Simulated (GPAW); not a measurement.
**K K ELNES/XANES of KF (Carobbiite, Fm-3m) from DFT**

Aim: the near-edge shape at the K K edge of KF (Carobbiite, Fm-3m), and what the core hole does to it.

Program: GPAW 26.7.0. Level of theory: X-ray absorption from dipole matrix elements to empty bands, plane-wave PAW PBE. Results are calculated unless marked as measured.

### Step 1. The starting structure

It takes space group Fm-3m (No. 225, cubic). The conventional cell has a = 5.344 Å, b = 5.344 Å, c = 5.344 Å, α = 90.00°, β = 90.00°, γ = 90.00°. K has 6 F at 2.67 Å nearest. F has 6 K at 2.67 Å nearest. Farther neighbours and most contacts between anions are not listed.

Coordinates:

```
K F
1.0
     0.00000    2.67185    2.67185
     2.67185    0.00000    2.67185
     2.67185    2.67185    0.00000
K F
1 1
Direct
  0.00000 0.00000 0.00000
  0.50000 0.50000 0.50000
```

### Step 2. The field without a hole

The ground state comes first: it tells whether the system has a gap, which decides how the excited electron is treated.

The input, scf.py:

```python
import numpy as np
from ase import Atoms
from ase.parallel import parprint, paropen
from gpaw import GPAW, PW, FermiDirac, Mixer, MixerDif, setup_paths
from gpaw.test import gen
setup_paths.insert(0, '.')
gen('K', name='nch1s', xcname='PBE', corehole=(1, 0, 0), write_xml=True)
from gpaw.mpi import world
world.barrier()

atoms = Atoms('KF',
    cell=[[0, 2.67185, 2.67185],
     [2.67185, 0, 2.67185],
     [2.67185, 2.67185, 0]],
    scaled_positions=[[0, 0, 0],
     [0.5, 0.5, 0.5]],
    pbc=True)
atoms.calc = calc = GPAW(legacy_gpaw=True, mode=PW(500), xc='PBE', setups={0: 'nch1s'},
    kpts={'size': (8, 8, 8), 'gamma': True}, occupations=FermiDirac(0.05),
    charge=0, mixer=Mixer(0.1, 5, 50), maxiter=150,
    convergence={'density': 0.0001}, txt='scf.txt')
energy = atoms.get_potential_energy() + calc.get_reference_energy()
ef = calc.get_fermi_level()
out = dict(energy=energy, fermi=ef, forces=atoms.get_forces().tolist())
parprint(f'all-electron energy {energy:.4f} eV, Fermi level {ef:.4f} eV')
ev = np.array([[calc.get_eigenvalues(k, s) for k in range(len(calc.get_ibz_k_points()))] for s in range(calc.get_number_of_spins())])
out['homo'], out['lumo'], out['counts'] = ev[ev < ef].max(), ev[ev > ef].min(), sorted(set((ev < ef).sum((0, 2)).tolist()))
out['filled'] = (ev[:, 0] < ef).sum(1).tolist()
import json
with paropen('out.json', 'w') as f:
    json.dump(out, f)
```

Run with:

```console
OMP_NUM_THREADS=1 mpirun -n 4 gpaw python scf.py
```

Numbers of over 12 decimals in the logs are rounded to 6 here.

Log:

```text
Input parameters:
  convergence: {density: 0.0001}
  kpts: {gamma: True,
         size: (8, 8, 8)}
  maxiter: 150
  mixer: {backend: pulay,
          beta: 0.1,
          method: separate,
          nmaxold: 5,
          weight: 50}
  mode: {ecut: 500.0,
         name: pw}
  occupations: {fixmagmom: False,
                name: fermi-dirac,
                width: 0.05}
  setups: {0: nch1s}
  xc: PBE

Initialize ...

[... PAW data sets ...]

Reference energy: -19096.334385  # eV

Spin-paired calculation

[... convergence settings ...]
Symmetries present (total): 48
  [... symmetry matrices ...]

512 k-points: 8 x 8 x 8 Monkhorst-Pack grid + [1/16,1/16,1/16]
29 k-points in the irreducible part of the Brillouin zone
       k-points in crystal coordinates                weights
   0:     0.00000000    0.00000000    0.00000000          1/512
   1:     0.12500000    0.12500000    0.00000000          6/512
   2:     0.12500000    0.12500000    0.12500000          8/512
   3:     0.25000000    0.12500000    0.12500000         12/512
   4:     0.25000000    0.25000000    0.00000000          6/512
   5:     0.25000000    0.25000000    0.12500000         24/512
   6:     0.25000000    0.25000000    0.25000000          8/512
   7:     0.37500000    0.25000000   -0.37500000         24/512
   8:     0.37500000    0.25000000    0.12500000         24/512
   9:     0.37500000    0.25000000    0.25000000         24/512
          ...
  28:     0.50000000    0.50000000    0.50000000          4/512

Wave functions: Plane wave expansion
  Cutoff energy: 500.000 eV
  Number of coefficients (min, max): 941, 982
  Pulay-stress correction: 0.000000 eV/Ang^3 (de/decut=0.000000)
  Using FFTW library
  Wavefunction extrapolation:
    Improved wavefunction reuse through dual PAW basis

Occupation numbers: Fermi-Dirac:
  width: 0.0500  # eV

Eigensolver
   Davidson(niter=2)

Densities:
  Coarse grid: 20*20*20 grid
  Fine grid: 40*40*40 grid
  Total Charge: 0.000000

Density mixing:
  Method: separate
  Backend: pulay
  Linear mixing parameter: 0.1
  old densities: 5
  Width of damping distribution: 1.1
  Damping of long wavelength oscillations: 50

[... Hamiltonian set-up ...]
Number of atoms: 2
Number of atomic orbitals: 9
Number of bands in calculation: 9
Number of valence electrons: 16
Bands to converge: occupied

... initialized

Initializing position-dependent things.

Density initialized from atomic densities
Creating initial wave functions:
  9 bands from LCAO basis set

               F

       K

Atomic positions and initial magnetic moments

Positions:
   0 K      0.000000    0.000000    0.000000    ( 0.0000,  0.0000,  0.0000)
   1 F      2.671850    2.671850    2.671850    ( 0.0000,  0.0000,  0.0000)

Unit cell:
           periodic     x           y           z      points  spacing
  1. axis:    yes    0.000000    2.671850    2.671850    20     0.1543
  2. axis:    yes    2.671850    0.000000    2.671850    20     0.1543
  3. axis:    yes    2.671850    2.671850    0.000000    20     0.1543

  Lengths:   3.778567   3.778567   3.778567
  Angles:   60.000000  60.000000  60.000000

Effective grid spacing dv^(1/3) = 0.1683

iter:   1    -8.996670
iter:   2    -8.659591   -1.04  -1.24
iter:   3    -8.314686   -0.60  -1.32
iter:   4    -8.304415   -1.38  -1.46
iter:   5    -8.315770   -2.20  -1.67
iter:   6    -8.367560   -1.19  -2.35
iter:   7    -8.322150   -2.45  -1.94
iter:   8    -8.315859   -2.66  -2.23
iter:   9    -8.312487   -2.37  -2.42
iter:  10    -8.312719c  -3.96  -2.96
iter:  11    -8.314373c  -3.14  -2.96
iter:  12    -8.312782c  -3.30  -2.69
iter:  13    -8.312751c  -4.02  -3.36
iter:  14    -8.312749c  -4.77  -3.71
iter:  15    -8.312786c  -5.08  -3.88
iter:  16    -8.312820c  -5.08  -3.54
iter:  17    -8.312749c  -4.62  -3.38
iter:  18    -8.312777c  -5.52  -3.92
iter:  19    -8.312749c  -4.59  -3.56
iter:  20    -8.312752c  -6.11  -3.98
iter:  21    -8.312750c  -6.36  -4.25c
iter:  22    -8.312750c  -5.90  -4.37c
iter:  23    -8.312750c  -7.57c -4.47c

Converged after 23 iterations.

Dipole moment: (0.000000, 0.000000, 0.000000) |e|*Ang

Energy contributions relative to reference atoms: (reference = -19096.334385)

Kinetic:         +6.112403
Potential:       -4.643480
External:        +0.000000
XC:              -9.352240
Entropy (-ST):   -0.000000
Local:           -0.429434
SIC:             +0.000000
--------------------------
Free energy:     -8.312750
Extrapolated:    -8.312750

Showing only first 2 kpts
 Kpt  Band  Eigenvalues  Occupancy
  0     6     -0.34874    2.00000
  0     7     -0.34874    2.00000
  0     8      5.82759    0.00000

  1     6     -0.36917    2.00000
  1     7     -0.36845    2.00000
  1     8      6.37604    0.00000

Fermi level: 1.31906

Gap: 6.176 eV
Transition (v -> c):
  (s=0, k=0, n=7, [0.00, 0.00, 0.00]) -> (s=0, k=0, n=8, [0.00, 0.00, 0.00])
No difference between direct/indirect transitions

Forces in eV/Ang:
  0 K    -0.00000   -0.00000   -0.00000
  1 F     0.00000    0.00000    0.00000
Scalar-relativistic atomic PBE calculation for K (Potassium, Z=19)
Core hole in 1s state (1s occupation: 2.0)
600 radial gridpoints.
|------------------------------------------------|
|------------------------------------------------|
[... the atom generator's iteration count ...]

Energy contributions:
-------------------------
Kinetic:     +605.575744
XC:           -33.353632
Potential:  -1174.258832
-------------------------
Total:       -602.036720

state      eigenvalue         ekin         rmax
-----------------------------------------------
1s^2.0 :  -129.417635   174.301205        0.053
2s^2.0 :   -12.985900    28.555415        0.318
2p^6.0 :   -10.294302    27.498621        0.263
3s^2.0 :    -1.298661     5.113116        1.077
3p^6.0 :    -0.691375     4.047189        1.156
4s^1.0 :    -0.085214     0.361410        4.167
-----------------------------------------------
(units: Bohr and Hartree)

Generating PAW setup
Kinetic energy of the core from tauc = 573.024806
Cutoffs:
rc(s)=2.120
rc(p)=2.090
rc(d)=1.770
rc(vbar)=2.070
rc(comp)=2.090
rc(nct)=2.120

Kinetic energy of the core states: 570.704967
Charge: 0.0
Core electrons: 10.0
Valence electrons: 9.0
Pseudo-core charge: 0.000515
Shape function alpha=2.289
Pseudo-electron charge 7.285599
state    eigenvalue         norm
--------------------------------
3s(2) :    -1.298661     0.973389
4s(1) :    -0.085214     0.996539
3p(6) :    -0.691375     0.723628
*p    :     0.308625
*d    :     0.000000
--------------------------------

Diagonalizing with gridspacing h=0.050

state   all-electron     PAW
-------------------------------
3s:      -1.298661    -1.299239
3p:      -0.691375    -0.692667
*d:                    0.007875
*f:                    0.052153
-------------------------------
all-electron energy -19104.6471 eV, Fermi level 1.3191 eV
```

Run time: 4.3 s. Hardware: 4 MPI ranks of Arm Neoverse V2, shared host; peak memory 0.16 GiB.

The mesh shows a gap of 6.18 eV, so the hole is first treated in a charged cell, without the excited electron.

### Step 3. Spectrum without a core hole, K atom 1

Without a hole the spectrum is the empty density of states of the right symmetry on the absorber, weighted by matrix elements. It needs only the small cell and serves as the baseline. The data set with a hole of occupation 0 only carries the core orbital.

The absorber has 6 F at 2.67 Å (octahedral, site symmetry m-3m).

The input, xas.py:

```python
import numpy as np
from ase import Atoms
from ase.parallel import parprint, paropen
from gpaw import GPAW, PW, FermiDirac, Mixer, MixerDif, setup_paths
from gpaw.test import gen
setup_paths.insert(0, '.')
gen('K', name='nch1s', xcname='PBE', corehole=(1, 0, 0), write_xml=True)
from gpaw.mpi import world
world.barrier()

atoms = Atoms('KF',
    cell=[[0, 2.67185, 2.67185],
     [2.67185, 0, 2.67185],
     [2.67185, 2.67185, 0]],
    scaled_positions=[[0, 0, 0],
     [0.5, 0.5, 0.5]],
    pbc=True)
atoms.calc = calc = GPAW(legacy_gpaw=True, mode=PW(500), xc='PBE', setups={0: 'nch1s'},
    kpts={'size': (8, 8, 8), 'gamma': True}, occupations=FermiDirac(0.02),
    charge=0, mixer=Mixer(0.1, 5, 50), maxiter=150,
    convergence={'density': 0.0001}, txt='scf.txt')
energy = atoms.get_potential_energy() + calc.get_reference_energy()
ef = calc.get_fermi_level()
out = dict(energy=energy, fermi=ef, forces=atoms.get_forces().tolist())
parprint(f'all-electron energy {energy:.4f} eV, Fermi level {ef:.4f} eV')
ev = np.array([[calc.get_eigenvalues(k, s) for k in range(len(calc.get_ibz_k_points()))] for s in range(calc.get_number_of_spins())])
out['homo'], out['lumo'], out['counts'] = ev[ev < ef].max(), ev[ev > ef].min(), sorted(set((ev < ef).sum((0, 2)).tolist()))
out['filled'] = (ev[:, 0] < ef).sum(1).tolist()

from ase.units import Ha
from gpaw.xas import dipole_matrix_elements
nb = int(calc.get_number_of_electrons() / 2) + 26
top = nb
nscf = calc.fixed_density(kpts={'size': (7, 7, 7), 'gamma': True},
    convergence={'eigenstates': 1.0}, txt='nscf.txt')
nscf.diagonalize_full_hamiltonian(nbands=nb)
cell = atoms.cell.array
ops = [cell.T @ U.T @ np.linalg.inv(cell.T) for U in nscf.wfs.kd.symmetry.op_scc]
filled = [8]  # bands filled in the ground state, by spin
E = np.arange(-25, 34, 0.1)
fwhm = np.interp(E, [4, 25], [0.9, 3.5])
Y, X, zero, highest = 0, 0, 1e9, 1e9
for spin in range(nscf.get_number_of_spins()):
    wfs = nscf.wfs
    A = dipole_matrix_elements(wfs.setups[0])
    eps = np.zeros((wfs.kd.nibzkpts, nb))
    d = np.zeros((3, A.shape[1], wfs.kd.nibzkpts, nb), complex)
    for kpt in wfs.kpt_u:
        if kpt.s == spin and 0 in kpt.P_ani:
            eps[kpt.k] = kpt.eps_n * Ha
            d[:, :, kpt.k] = (kpt.weight * wfs.nspins / 2) ** 0.5 * np.inner(A, kpt.P_ani[0])
    world.sum(eps)
    world.sum(d)
    T = np.einsum('amkn,bmkn->abkn', d, d.conj()).real
    T = sum(np.einsum('ai,ijkn,bj->abkn', R, T, R) for R in ops) / len(ops)
    empty = np.ones_like(eps, bool) & (np.arange(nb) >= filled[spin])
    zero, highest = min(zero, eps[empty].min()), min(highest, eps[:, top - 1].min())
    lines = [(eps, T, empty)] if spin == 0 else lines + [(eps, T, empty)]
for eps, T, empty in lines:
    f = np.einsum('aakn->akn', T).reshape(3, -1)
    x = eps.ravel() - zero
    w = np.interp(x, E, fwhm) / 2.35482
    g = np.exp(-0.5 * ((E[:, None] - x) / w) ** 2) / (w * (2 * np.pi) ** 0.5)
    Y = Y + (f * empty.ravel()) @ g.T
    X = X + (f * ~empty.ravel()) @ g.T
out.update(E=E.round(2).tolist(), xas=Y.tolist(), xes=X.tolist(), zero=zero, valid=highest - zero, nk=len(eps), nb=nb)
for i in range(0, len(E), 10):
    parprint(f'{E[i]:7.2f}', *(f'{v:10.3e}' for v in Y[:, i]))
import json
with paropen('out.json', 'w') as f:
    json.dump(out, f)
```

Run with:

```console
OMP_NUM_THREADS=1 mpirun -n 4 gpaw python xas.py
```

Log:

```text
Input parameters:
  convergence: {density: 0.0001}
  kpts: {gamma: True,
         size: (8, 8, 8)}
  maxiter: 150
  mixer: {backend: pulay,
          beta: 0.1,
          method: separate,
          nmaxold: 5,
          weight: 50}
  mode: {ecut: 500.0,
         name: pw}
  occupations: {fixmagmom: False,
                name: fermi-dirac,
                width: 0.02}
  setups: {0: nch1s}
  xc: PBE

Initialize ...

[...]
*p    :     0.308625
*d    :     0.000000
--------------------------------

Diagonalizing with gridspacing h=0.050

state   all-electron     PAW
-------------------------------
3s:      -1.298661    -1.299239
3p:      -0.691375    -0.692667
*d:                    0.007875
*f:                    0.052153
-------------------------------
all-electron energy -19104.6471 eV, Fermi level 1.2691 eV
[...]
32.00  6.951e-07  6.951e-07  6.951e-07
  33.00  6.315e-07  6.315e-07  6.315e-07
[key lines of the parts left out:]
Converged after 23 iterations.
Dipole moment: (0.000000, 0.000000, 0.000000) |e|*Ang
Free energy:     -8.312750
Fermi level: 1.26906
```

It took 15 s on 4 MPI ranks; peak memory 0.28 GiB; 58 s of CPU time.

The K K spectrum, K atom 1, no core hole (energy from the lowest empty level; intensity scaled to a mean of 1 over the first 20 eV):

```tsv
E (eV)	intensity
-2.0	0.00
-1.5	0.00
-1.0	0.00
-0.5	0.00
0.0	0.01
0.5	0.03
1.0	0.08
1.5	0.18
2.0	0.28
2.5	0.56
3.0	0.97
3.5	1.52
4.0	1.62
4.5	0.84
5.0	0.57
5.5	0.59
6.0	0.38
6.5	0.28
7.0	0.33
7.5	0.41
8.0	0.47
8.5	0.57
9.0	0.70
9.5	0.84
10.0	1.03
10.5	1.39
11.0	1.91
11.5	2.45
12.0	2.80
12.5	2.77
13.0	2.38
13.5	1.87
14.0	1.49
14.5	1.27
15.0	1.13
15.5	1.01
16.0	0.94
16.5	0.90
17.0	0.88
17.5	0.86
18.0	0.83
18.5	0.80
19.0	0.78
19.5	0.78
20.0	0.81
20.5	0.85
21.0	0.90
21.5	0.94
22.0	0.98
22.5	1.02
23.0	1.06
23.5	1.09
24.0	1.12
24.5	1.15
25.0	1.16
25.5	1.16
26.0	1.15
26.5	1.12
27.0	1.10
27.5	1.06
28.0	1.03
28.5	0.99
29.0	0.94
29.5	0.89
30.0	0.84
30.5	0.78
31.0	0.74
31.5	0.70
32.0	0.66
```

Main maxima below 30 eV (height): 3.8 eV (1.71), 12.2 eV (2.84) and 25.2 eV (1.16). A K edge sees empty p states on the absorber.

The same matrix elements for filled bands give the K K emission of K atom 1 (ground-state approximation; energy from the lowest empty level, largest value 1):

```tsv
E (eV)	emission
-24.00	0.00
-23.25	0.00
-22.50	0.00
-21.75	0.00
-21.00	0.00
-20.25	0.00
-19.50	0.00
-18.75	0.00
-18.00	0.00
-17.25	0.00
-16.50	0.18
-15.75	0.99
-15.00	0.19
-14.25	0.00
-13.50	0.00
-12.75	0.00
-12.00	0.00
-11.25	0.00
-10.50	0.00
-9.75	0.00
-9.00	0.00
-8.25	0.00
-7.50	0.00
-6.75	0.02
-6.00	0.02
-5.25	0.00
-4.50	0.00
-3.75	0.00
-3.00	0.00
-2.25	0.00
-1.50	0.00
-0.75	0.00
0.00	0.00
0.75	0.00
1.50	0.00
2.25	0.00
3.00	0.00
```

Emission maxima: -15.8 eV (1.00).

### Step 4. Supercell without a hole, the energy reference

The photon energy needs a difference of total energies, so the cell and mesh of the coming hole run are first run without a hole.

Edit scf.py of step 2 so:

```diff
@@ -10,11 +10,21 @@
 
-atoms = Atoms('KF',
-    cell=[[0, 2.67185, 2.67185],
-     [2.67185, 0, 2.67185],
-     [2.67185, 2.67185, 0]],
+atoms = Atoms('K6F6',
+    cell=[[2.67185, 5.3437, 2.67185],
+     [2.67185, -5.3437, 2.67185],
+     [2.67185, -2.67185, -5.3437]],
     scaled_positions=[[0, 0, 0],
-     [0.5, 0.5, 0.5]],
+     [0.66666667, 0, 0.33333333],
+     [0.5, 0.5, 0],
+     [0.33333333, 0, 0.66666667],
+     [0.16666667, 0.5, 0.33333333],
+     [0.83333333, 0.5, 0.66666667],
+     [0.75, 0.25, 0],
+     [0.41666667, 0.25, 0.33333333],
+     [0.25, 0.75, 0],
+     [0.08333333, 0.25, 0.66666667],
+     [0.91666667, 0.75, 0.33333333],
+     [0.58333333, 0.75, 0.66666667]],
     pbc=True)
 atoms.calc = calc = GPAW(legacy_gpaw=True, mode=PW(500), xc='PBE', setups={0: 'nch1s'},
-    kpts={'size': (8, 8, 8), 'gamma': True}, occupations=FermiDirac(0.05),
+    kpts={'size': (4, 3, 4), 'gamma': True}, occupations=FermiDirac(0.02),
     charge=0, mixer=Mixer(0.1, 5, 50), maxiter=150,
```

Run with:

```console
OMP_NUM_THREADS=1 mpirun -n 4 gpaw python scf.py
```

Log:

```text
Input parameters:
  convergence: {density: 0.0001}
  kpts: {gamma: True,
         size: (4, 3, 4)}
  maxiter: 150
  mixer: {backend: pulay,
          beta: 0.1,
          method: separate,
          nmaxold: 5,
          weight: 50}
  mode: {ecut: 500.0,
         name: pw}
  occupations: {fixmagmom: False,
                name: fermi-dirac,
                width: 0.02}
  setups: {0: nch1s}
  xc: PBE

Initialize ...

[...]
3s(2) :    -1.298661     0.973389
4s(1) :    -0.085214     0.996539
3p(6) :    -0.691375     0.723628
*p    :     0.308625
*d    :     0.000000
--------------------------------

Diagonalizing with gridspacing h=0.050

state   all-electron     PAW
-------------------------------
3s:      -1.298661    -1.299239
3p:      -0.691375    -0.692667
*d:                    0.007875
*f:                    0.052153
-------------------------------
all-electron energy -114627.9065 eV, Fermi level 1.2695 eV
[key lines of the parts left out:]
Converged after 21 iterations.
Dipole moment: (-0.000000, 0.000000, 0.000000) |e|*Ang
Free energy:    -49.902072
Fermi level: 1.26946
```

Run time: 52 s. Hardware: 4 MPI ranks; peak memory 0.29 GiB; 3.5 min of CPU time.

Reference energy: -114627.906 eV with the cores included.

[end of part 1 of 2]

[Banner, clock and machine lines of the logs are left out without a mark of their own.]

[Logs are printed without paths, hosts, clocks, repeated set-up lines and the standing remarks that a program may print on its own settings, such as how far it seeks lower states.]

[Hosts, paths, dates, database ids (printed as entryN), source tags and the programs' standing remarks are cut or masked in the printed files.]

[Lists of maxima count a maximum above −3 eV only where it reaches 4 % of the highest in the window and stands out from its surroundings by 2 % of it (1.5 % where it reaches 55 %); shoulders and weaker maxima are passed over, and of the rest the first, up to two pre-edge ones and the few strongest are named.]
